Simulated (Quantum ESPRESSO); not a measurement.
# Cu3TeF (invented, antiperovskite type): deformation potentials from strained cells

Aim: how do the band edges of Cu3TeF (invented, antiperovskite type) move and split under small strains? The cell was relaxed beforehand at this level; its volume lies 47.7 % under that of the starting entry.

Method: DFT PBEsol, scalar-relativistic, plane waves, GBRV ultrasoft pseudopotentials, in Quantum ESPRESSO 7.5.

**1. Starting point**

The structure is cubic, space group Pm-3m (No. 221). Conventional cell: a = 4.801 Å, b = 4.801 Å, c = 4.801 Å, α = 90.00°, β = 90.00°, γ = 90.00°. Nearest to F lie 12 Cu at 3.40 Å. Nearest to Te lie 6 Cu at 2.40 Å. Cu has 2 Te at 2.40 Å nearest. Farther neighbours and most contacts between anions are not listed.

**2. Ground state**

The self-consistent density of the unstrained cell, on which its band runs build.

Input file scf.in:

```
 &control
    calculation='scf',
    prefix='x',
    outdir='./tmp',
    pseudo_dir='./pseudo',
    tprnfor=.true.,
    tstress=.true.,
 /
 &system
    ibrav=0,
    nat=5,
    ntyp=3,
    ecutwfc=45.0,
    ecutrho=270.0,
    occupations='smearing',
    smearing='mv',
    degauss=0.02,
 /
 &electrons
    conv_thr=1.0d-12,
    mixing_beta=0.7,
    electron_maxstep=100,
 /
ATOMIC_SPECIES
 F      18.9984  F.upf
 Te    127.6000  Te.upf
 Cu     63.5460  Cu.upf
CELL_PARAMETERS angstrom
     4.801431268    0.000000000    0.000000000
     0.000000000    4.801431268    0.000000000
     0.000000000    0.000000000    4.801431268
ATOMIC_POSITIONS crystal
 F      0.000000000   0.000000000   0.000000000
 Te     0.500000000   0.500000000   0.500000000
 Cu     0.500000000   0.500000000   0.000000000
 Cu     0.500000000   0.000000000   0.500000000
 Cu     0.000000000   0.500000000   0.500000000
K_POINTS automatic
 6 6 6 0 0 0
```

Command:

```sh
$ OMP_NUM_THREADS=1 mpirun -n 4 pw.x -nk 4 -in scf.in > scf.out
```

The program printed:

```text
Program PWSCF v.7.5

     This program is part of the open-source Quantum ESPRESSO suite
     for quantum simulation of materials; please cite
         "P. Giannozzi et al., J. Phys.:Condens. Matter 21 395502 (2009);
         "P. Giannozzi et al., J. Phys.:Condens. Matter 29 465901 (2017);
         "P. Giannozzi et al., J. Chem. Phys. 152 154105 (2020);
     in publications or presentations arising from this work. More details at

[...]
Computing stress (Cartesian axis) and pressure

          total   stress  (Ry/bohr**3)                   (kbar)     P=       -1.87
  -0.00001270   0.00000000   0.00000000           -1.87        0.00        0.00
   0.00000000  -0.00001270   0.00000000            0.00       -1.87        0.00
   0.00000000   0.00000000  -0.00001270            0.00        0.00       -1.87

     Writing all to output data dir ./tmp/x.save/ :
     XML data file, charge density, pseudopotentials, collected wavefunctions

   JOB DONE.
[key lines of the parts left out:]
!    total energy              =   -1285.19631186 Ry
the Fermi energy is     5.8302 ev
convergence has been achieved in  28 iterations
```

Wall time 45 s (4 MPI ranks of Arm Neoverse V1, shared host); peak memory 0.15 GiB; 3 min of CPU time.

Numbers from this step:

- free energy: -17485.9866 eV
- energy per atom: -3497.1973 eV
- volume per atom: 22.14 Å³
- pressure: -0.1870 GPa
- gap on the ground-state mesh: 1.901 eV

At this level the gap is 1.90 eV on the k-mesh of the self-consistent run, which can miss the band edges.

**3. Curvature at the band edges**

The curvature is taken from levels at small steps around each extremum, in 13 directions and at two step lengths.

Input file bands.in:

```
 &control
  verbosity = 'high'
    calculation='bands',
    prefix='x',
    outdir='./tmp',
    pseudo_dir='./pseudo',
 /
 &system
  nbnd = 46
    ibrav=0,
    nat=5,
    ntyp=3,
    ecutwfc=45.0,
    ecutrho=270.0,
    occupations='smearing',
    smearing='mv',
    degauss=0.02,
 /
 &electrons
  diago_full_acc = .true.
  diago_thr_init = 1.0d-9
    conv_thr=1.0d-12,
    mixing_beta=0.7,
    electron_maxstep=100,
 /
ATOMIC_SPECIES
 F      18.9984  F.upf
 Te    127.6000  Te.upf
 Cu     63.5460  Cu.upf
CELL_PARAMETERS angstrom
     4.801431268    0.000000000    0.000000000
     0.000000000    4.801431268    0.000000000
     0.000000000    0.000000000    4.801431268
ATOMIC_POSITIONS crystal
 F      0.000000000   0.000000000   0.000000000
 Te     0.500000000   0.500000000   0.500000000
 Cu     0.500000000   0.500000000   0.000000000
 Cu     0.500000000   0.000000000   0.500000000
 Cu     0.000000000   0.500000000   0.500000000
K_POINTS crystal
 159
   0.000000000  0.000000000  0.000000000 1
   0.006113372  0.000000000  0.000000000 1
   0.000000000  0.006113372  0.000000000 1
   0.000000000  0.000000000  0.006113372 1
   0.004322807  0.004322807  0.000000000 1
   0.004322807 -0.004322807  0.000000000 1
   0.004322807  0.000000000  0.004322807 1
   0.004322807  0.000000000 -0.004322807 1
      [... 151 more points cut here ...]
```

Command:

```sh
$ OMP_NUM_THREADS=1 mpirun -n 4 pw.x -nk 4 -in bands.in > bands.out
```

The program printed:

```text
[banner, memory and clock lines left out]
Program PWSCF v.7.5

     Atomic positions and unit cell read from directory:
     ./tmp/x.save/

     Message from routine setup:
     using ibrav=0 with symmetry is DISCOURAGED, use correct ibrav instead

     G-vector sticks info

     bravais-lattice index     =            0
     lattice parameter (alat)  =       9.0734  a.u.
     unit-cell volume          =     746.9796 (a.u.)^3
     number of atoms/cell      =            5
     number of atomic types    =            3
     number of electrons       =        70.00
[...]
k = 0.0000 0.0000 0.0061 (  3791 PWs)   bands (ev):

  -106.1259-106.1257-106.1257 -63.9124 -63.9124 -63.9124 -63.6165 -63.6165
[...]
12.4958  12.8468  12.8468  12.8475  14.2370  14.2404

     [... levels at further points cut ...]
          k = 0.0353-0.5353-0.5353 (  3809 PWs)   bands (ev):

  -106.1258-106.1258-106.1257 -63.9133 -63.9124 -63.9107 -63.6171 -63.6165
[...]
3.2790   3.2827   3.4742   3.5144   3.6293   3.7352   3.7450   4.3613
     4.3690   4.6453   4.6626   6.6562   6.7501   9.9921   9.9973  11.4262
    11.4808  12.1327  12.8240  13.5284  14.4296  16.2253

     XML data file, pseudopotentials, collected wavefunctions
```

It took 89 s on 4 MPI ranks; peak memory 0.1 GiB.

This step gave:

| Property | Result |
| --- | --- |
| gap | 1.901 eV |
| least direct gap at the extrema | 1.926 eV |

Principal masses from central differences at 0.008 and 0.03 1/Å; none where several bands meet, where no mass tensor could be fitted or where the gap at the point is too small for a parabola; 0.04 and 0.08 1/Å away from Γ, extrapolated to zero step, since the plane-wave count jumps with k. Band extrema:

| band | point | k1 | k2 | k3 | valleys in the zone | degeneracy | E - E_VBM (eV) | direct gap there (eV) | m1 (m_e) | m2 (m_e) | m3 (m_e) | DOS mass of one valley (m_e) | conductivity mass (m_e) | non-parabolicity (1/eV) |
| --- | --- | --- | --- | --- | --- | --- | --- | --- | --- | --- | --- | --- | --- | --- |
| conduction | Γ | 0 | 0 | 0 | 1 | 2 | 1.901 | 2.36 | - | - | - | - | - | - |
| conduction | M | 0 | -0.5 | -0.5 | 3 | 1 | 1.926 | 1.926 | 0.14 | 2.77 | 2.77 | 1.02 | 0.381 | - |
| valence | M | 0 | -0.5 | -0.5 | 3 | 2 | 0 | 1.926 | - | - | - | - | - | - |

The refined gap is 1.901 eV, within a few meV of the value on the ground-state mesh. Spin–orbit coupling is left out, and with these heavy atoms it can move the edges and change the masses.

**4. Ground state of the strained cell: uniform, +1 %**

Uniform scaling of the cell gives the volume potentials and the stiffness against it.

The cell differs from the one that the last finished run ended in (a 4.801 → 4.849 Å, b 4.801 → 4.849 Å, c 4.801 → 4.849 Å).

Edit scf.in of step 2 so:

```diff
@@ -19,3 +19,3 @@
  &electrons
-    conv_thr=1.0d-12,
+    conv_thr=1.0d-10,
     mixing_beta=0.7,
@@ -28,5 +28,5 @@
 CELL_PARAMETERS angstrom
-     4.801431268    0.000000000    0.000000000
-     0.000000000    4.801431268    0.000000000
-     0.000000000    0.000000000    4.801431268
+     4.849445581    0.000000000    0.000000000
+     0.000000000    4.849445581    0.000000000
+     0.000000000    0.000000000    4.849445581
 ATOMIC_POSITIONS crystal
@@ -38,2 +38,2 @@
 K_POINTS automatic
- 6 6 6 0 0 0
+ 4 4 4 0 0 0
```

Command:

```sh
$ OMP_NUM_THREADS=1 mpirun -n 4 pw.x -nk 4 -in scf.in > scf.out
```

The program printed:

```text
[banner, memory and clock lines left out]
Program PWSCF v.7.5

     Message from routine setup:
     using ibrav=0 with symmetry is DISCOURAGED, use correct ibrav instead

     G-vector sticks info

     bravais-lattice index     =            0
     lattice parameter (alat)  =       9.1641  a.u.
     unit-cell volume          =     769.6138 (a.u.)^3
     number of atoms/cell      =            5
     number of atomic types    =            3
[...]
Total force =     0.000000     Total SCF correction =     0.000000

     Computing stress (Cartesian axis) and pressure

          total   stress  (Ry/bohr**3)                   (kbar)     P=      -16.64
  -0.00011310   0.00000000   0.00000000          -16.64        0.00        0.00
   0.00000000  -0.00011310   0.00000000            0.00      -16.64        0.00
   0.00000000   0.00000000  -0.00011310            0.00        0.00      -16.64

     XML data file, charge density, pseudopotentials, collected wavefunctions
[key lines of the parts left out:]
!    total energy              =   -1285.19535650 Ry
the Fermi energy is     5.4854 ev
convergence has been achieved in  26 iterations
```

Wall time 28 s (4 MPI ranks); peak memory 0.16 GiB; 1.9 min of CPU time.

A gap read on the k-mesh alone can miss the band edges.

**5. Strained cell: uniform, +1 %**

The levels at the band extrema in this cell.

Input file bands.in:

```
 &control
  verbosity = 'high'
    calculation='bands',
    prefix='x',
    outdir='./tmp',
    pseudo_dir='./pseudo',
 /
 &system
  nbnd = 43
    ibrav=0,
    nat=5,
    ntyp=3,
    ecutwfc=45.0,
    ecutrho=270.0,
    occupations='smearing',
    smearing='mv',
    degauss=0.02,
 /
 &electrons
  diago_full_acc = .true.
  diago_thr_init = 1.0d-9
    conv_thr=1.0d-10,
    mixing_beta=0.7,
    electron_maxstep=100,
 /
ATOMIC_SPECIES
 F      18.9984  F.upf
 Te    127.6000  Te.upf
 Cu     63.5460  Cu.upf
CELL_PARAMETERS angstrom
     4.849445581    0.000000000    0.000000000
     0.000000000    4.849445581    0.000000000
     0.000000000    0.000000000    4.849445581
ATOMIC_POSITIONS crystal
 F      0.000000000   0.000000000   0.000000000
 Te     0.500000000   0.500000000   0.500000000
 Cu     0.500000000   0.500000000   0.000000000
 Cu     0.500000000   0.000000000   0.500000000
 Cu     0.000000000   0.500000000   0.500000000
K_POINTS crystal
 7
   0.000000000  0.000000000  0.000000000 1
   0.000000000  0.500000000  0.500000000 1
   0.500000000  0.000000000  0.500000000 1
   0.500000000  0.500000000  0.000000000 1
   0.000000000  0.500000000  0.500000000 1
   0.500000000  0.000000000  0.500000000 1
   0.500000000  0.500000000  0.000000000 1
```

Command:

```sh
$ OMP_NUM_THREADS=1 mpirun -n 4 pw.x -nk 4 -in bands.in > bands.out
```

The program printed:

```text
[banner, memory and clock lines left out]
Program PWSCF v.7.5

     Atomic positions and unit cell read from directory:
     ./tmp/x.save/

     Message from routine setup:
     using ibrav=0 with symmetry is DISCOURAGED, use correct ibrav instead

     G-vector sticks info

     bravais-lattice index     =            0
     lattice parameter (alat)  =       9.1641  a.u.
     unit-cell volume          =     769.6138 (a.u.)^3
     number of atoms/cell      =            5
     number of atomic types    =            3
     number of electrons       =        70.00
[...]
10.9914  11.9571  12.5946

          k = 0.5000 0.5000 0.0000 (  3932 PWs)   bands (ev):

  -106.3825-106.3825-106.3825 -64.1595 -64.1587 -64.1572 -63.8792 -63.8786
[...]
10.9914  11.9571  12.5946

     [... levels at further points cut ...]
          k = 0.5000 0.5000 0.0000 (  3932 PWs)   bands (ev):

  -106.3825-106.3825-106.3825 -64.1595 -64.1587 -64.1572 -63.8792 -63.8786
[...]
3.0307   3.0307   3.2101   3.2407   3.3561   3.4727   3.4727   4.0614
     4.1051   4.3730   4.3730   6.2073   6.4238   9.7309   9.7309  10.9914
    10.9914  11.9571  12.5946

     XML data file, pseudopotentials, collected wavefunctions
```

Run time: 5.1 s. Hardware: 4 MPI ranks; peak memory 0.16 GiB; 20 s of CPU time.

From the highest filled level of the list; bands 1 to 35 are filled. Levels at the listed points:

```csv
k1,k2,k3,band 33 (eV),band 34 (eV),band 35 (eV),band 36 (eV),band 37 (eV),band 38 (eV)
0,0,0,-0.4196,-0.4196,-0.4196,1.828,1.828,2.006
0,0.5,0.5,-0.2678,0,0,1.834,2.051,5.358
0.5,0,0.5,-0.2678,0,0,1.834,2.051,5.358
0.5,0.5,0,-0.2678,0,0,1.834,2.051,5.358
0,0.5,0.5,-0.2678,0,0,1.834,2.051,5.358
0.5,0,0.5,-0.2678,0,0,1.834,2.051,5.358
0.5,0.5,0,-0.2678,0,0,1.834,2.051,5.358
```

**6. Ground state of the strained cell: uniform, -1 %**

The same strain reversed: the difference of the two runs gives the linear term.

The cell differs from the one that the last finished run ended in (a 4.849 → 4.753 Å, b 4.849 → 4.753 Å, c 4.849 → 4.753 Å).

Edit scf.in of step 4 so:

```diff
@@ -28,5 +28,5 @@
 CELL_PARAMETERS angstrom
-     4.849445581    0.000000000    0.000000000
-     0.000000000    4.849445581    0.000000000
-     0.000000000    0.000000000    4.849445581
+     4.753416955    0.000000000    0.000000000
+     0.000000000    4.753416955    0.000000000
+     0.000000000    0.000000000    4.753416955
 ATOMIC_POSITIONS crystal
```

Command:

```sh
$ OMP_NUM_THREADS=1 mpirun -n 4 pw.x -nk 4 -in scf.in > scf.out
```

The program printed:

```text
[banner, memory and clock lines left out]
Program PWSCF v.7.5

     Message from routine setup:
     using ibrav=0 with symmetry is DISCOURAGED, use correct ibrav instead

     G-vector sticks info

     bravais-lattice index     =            0
     lattice parameter (alat)  =       8.9827  a.u.
     unit-cell volume          =     724.7936 (a.u.)^3
     number of atoms/cell      =            5
     number of atomic types    =            3
[...]
Total force =     0.000000     Total SCF correction =     0.000000

     Computing stress (Cartesian axis) and pressure

          total   stress  (Ry/bohr**3)                   (kbar)     P=       16.39
   0.00011139   0.00000000   0.00000000           16.39        0.00        0.00
   0.00000000   0.00011139   0.00000000            0.00       16.39        0.00
   0.00000000   0.00000000   0.00011139            0.00        0.00       16.39

     XML data file, charge density, pseudopotentials, collected wavefunctions
[key lines of the parts left out:]
!    total energy              =   -1285.19461909 Ry
the Fermi energy is     6.1531 ev
convergence has been achieved in  31 iterations
```

Elapsed: 30 s, on 4 MPI ranks; peak memory 0.16 GiB; 2 min of CPU time.

The run ends at a pressure of 1.64 GPa.

**7. Strained cell: uniform, -1 %**

Edit bands.in of step 5 so:

```diff
@@ -30,5 +30,5 @@
 CELL_PARAMETERS angstrom
-     4.849445581    0.000000000    0.000000000
-     0.000000000    4.849445581    0.000000000
-     0.000000000    0.000000000    4.849445581
+     4.753416955    0.000000000    0.000000000
+     0.000000000    4.753416955    0.000000000
+     0.000000000    0.000000000    4.753416955
 ATOMIC_POSITIONS crystal
```

Command:

```sh
$ OMP_NUM_THREADS=1 mpirun -n 4 pw.x -nk 4 -in bands.in > bands.out
```

The program printed:

```text
[banner, memory and clock lines left out]
Program PWSCF v.7.5

     Atomic positions and unit cell read from directory:
     ./tmp/x.save/

     Message from routine setup:
     using ibrav=0 with symmetry is DISCOURAGED, use correct ibrav instead

     G-vector sticks info

     bravais-lattice index     =            0
     lattice parameter (alat)  =       8.9827  a.u.
     unit-cell volume          =     724.7936 (a.u.)^3
     number of atoms/cell      =            5
     number of atomic types    =            3
     number of electrons       =        70.00
[...]
11.8306  12.8911  13.7134

          k = 0.5000 0.5000 0.0000 (  3676 PWs)   bands (ev):

  -105.8555-105.8555-105.8555 -63.6534 -63.6524 -63.6503 -63.3417 -63.3409
[...]
11.8306  12.8911  13.7134

     [... levels at further points cut ...]
          k = 0.5000 0.5000 0.0000 (  3676 PWs)   bands (ev):

  -105.8555-105.8555-105.8555 -63.6534 -63.6524 -63.6503 -63.3417 -63.3409
[...]
3.5355   3.5355   3.7506   3.7895   3.9177   4.0265   4.0265   4.6395
     4.7257   4.9653   4.9653   6.9432   7.0053  10.4264  10.4264  11.8306
    11.8306  12.8911  13.7134

     XML data file, pseudopotentials, collected wavefunctions
```

Run time: 4.8 s. Hardware: 4 MPI ranks; peak memory 0.16 GiB; 19 s of CPU time.

From the highest filled level of the list; bands 1 to 35 are filled. Levels at the listed points:

```csv
k1,k2,k3,band 33 (eV),band 34 (eV),band 35 (eV),band 36 (eV),band 37 (eV),band 38 (eV)
0,0,0,-0.508,-0.508,-0.508,1.993,1.993,2.331
0,0.5,0.5,-0.2396,0,0,1.978,2.04,5.461
0.5,0,0.5,-0.2396,0,0,1.978,2.04,5.461
0.5,0.5,0,-0.2396,0,0,1.978,2.04,5.461
0,0.5,0.5,-0.2396,0,0,1.978,2.04,5.461
0.5,0,0.5,-0.2396,0,0,1.978,2.04,5.461
0.5,0.5,0,-0.2396,0,0,1.978,2.04,5.461
```

**8. Ground state of the strained cell: along z, +1 %**

A stretch along z lowers the symmetry: it can split degenerate edges and shift valleys on the z axis against those on x and y.

The cell differs from the one that the last finished run ended in (a 4.753 → 4.801 Å, b 4.753 → 4.801 Å, c 4.753 → 4.849 Å).

Edit scf.in of step 6 so:

```diff
@@ -28,5 +28,5 @@
 CELL_PARAMETERS angstrom
-     4.753416955    0.000000000    0.000000000
-     0.000000000    4.753416955    0.000000000
-     0.000000000    0.000000000    4.753416955
+     4.801431268    0.000000000    0.000000000
+     0.000000000    4.801431268    0.000000000
+     0.000000000    0.000000000    4.849445581
 ATOMIC_POSITIONS crystal
```

Command:

```sh
$ OMP_NUM_THREADS=1 mpirun -n 4 pw.x -nk 4 -in scf.in > scf.out
```

The program printed:

```text
[banner, memory and clock lines left out]
Program PWSCF v.7.5

     Message from routine setup:
     using ibrav=0 with symmetry is DISCOURAGED, use correct ibrav instead

     G-vector sticks info

     bravais-lattice index     =            0
     lattice parameter (alat)  =       9.0734  a.u.
     unit-cell volume          =     754.4494 (a.u.)^3
     number of atoms/cell      =            5
     number of atomic types    =            3
[...]
Total force =     0.000000     Total SCF correction =     0.000000

     Computing stress (Cartesian axis) and pressure

          total   stress  (Ry/bohr**3)                   (kbar)     P=       -6.67
  -0.00001622   0.00000000   0.00000000           -2.39        0.00        0.00
   0.00000000  -0.00001622   0.00000000            0.00       -2.39        0.00
   0.00000000   0.00000000  -0.00010358            0.00        0.00      -15.24

     XML data file, charge density, pseudopotentials, collected wavefunctions
[key lines of the parts left out:]
!    total energy              =   -1285.19597497 Ry
the Fermi energy is     5.7043 ev
convergence has been achieved in  26 iterations
```

It took 40 s on 4 MPI ranks; peak memory 0.16 GiB; 2.7 min of CPU time.

The run ends at a pressure of -0.67 GPa.

**9. Strained cell: along z, +1 %**

Edit bands.in of step 7 so:

```diff
@@ -30,5 +30,5 @@
 CELL_PARAMETERS angstrom
-     4.753416955    0.000000000    0.000000000
-     0.000000000    4.753416955    0.000000000
-     0.000000000    0.000000000    4.753416955
+     4.801431268    0.000000000    0.000000000
+     0.000000000    4.801431268    0.000000000
+     0.000000000    0.000000000    4.849445581
 ATOMIC_POSITIONS crystal
```

Command:

```sh
$ OMP_NUM_THREADS=1 mpirun -n 4 pw.x -nk 4 -in bands.in > bands.out
```

The program printed:

```text
[banner, memory and clock lines left out]
Program PWSCF v.7.5

     Atomic positions and unit cell read from directory:
     ./tmp/x.save/

     Message from routine setup:
     using ibrav=0 with symmetry is DISCOURAGED, use correct ibrav instead

     G-vector sticks info

     bravais-lattice index     =            0
     lattice parameter (alat)  =       9.0734  a.u.
     unit-cell volume          =     754.4494 (a.u.)^3
     number of atoms/cell      =            5
     number of atomic types    =            3
     number of electrons       =        70.00
[...]
11.2863  12.2265  12.8146

          k = 0.5000 0.5000 0.0000 (  3868 PWs)   bands (ev):

  -106.2374-106.2374-106.1598 -64.0240 -64.0214 -63.9369 -63.7301 -63.7287
[...]
11.2538  12.3161  13.0436

     [... levels at further points cut ...]
          k = 0.5000 0.5000 0.0000 (  3868 PWs)   bands (ev):

  -106.2374-106.2374-106.1598 -64.0240 -64.0214 -63.9369 -63.7301 -63.7287
[...]
3.1762   3.1762   3.4308   3.4657   3.5179   3.6387   3.6387   4.2724
     4.2837   4.5548   4.5548   6.4324   6.5563   9.9066   9.9066  11.2538
    11.2538  12.3161  13.0436

     XML data file, pseudopotentials, collected wavefunctions
```

The job ended after 5.1 s (4 MPI ranks; peak memory 0.16 GiB; 20 s of CPU time).

From the highest filled level of the list; bands 1 to 35 are filled. Levels at the listed points:

| k1 | k2 | k3 | band 33 (eV) | band 34 (eV) | band 35 (eV) | band 36 (eV) | band 37 (eV) | band 38 (eV) |
| --- | --- | --- | --- | --- | --- | --- | --- | --- |
| 0 | 0 | 0 | -0.4679 | -0.4679 | -0.4668 | 1.834 | 1.887 | 2.097 |
| 0 | 0.5 | 0.5 | -0.3027 | -0.0297 | 0 | 1.9 | 2.025 | 5.37 |
| 0.5 | 0 | 0.5 | -0.3027 | -0.0297 | 0 | 1.9 | 2.025 | 5.37 |
| 0.5 | 0.5 | 0 | -0.3007 | -0.0295 | -0.0295 | 1.848 | 1.972 | 5.322 |
| 0 | 0.5 | 0.5 | -0.3027 | -0.0297 | 0 | 1.9 | 2.025 | 5.37 |
| 0.5 | 0 | 0.5 | -0.3027 | -0.0297 | 0 | 1.9 | 2.025 | 5.37 |
| 0.5 | 0.5 | 0 | -0.3007 | -0.0295 | -0.0295 | 1.848 | 1.972 | 5.322 |

(Part 1 of 2 ends here.)

[Launcher and loader lines and one remark on files are left out of these logs.]

[Logs are printed without paths, hosts, clocks, repeated set-up lines and the standing remarks that a program may print on its own settings, such as how far it seeks lower states.]

[Hosts, paths, dates, database ids (printed as entryN), source tags and the programs' standing remarks are cut or masked in the printed files.]
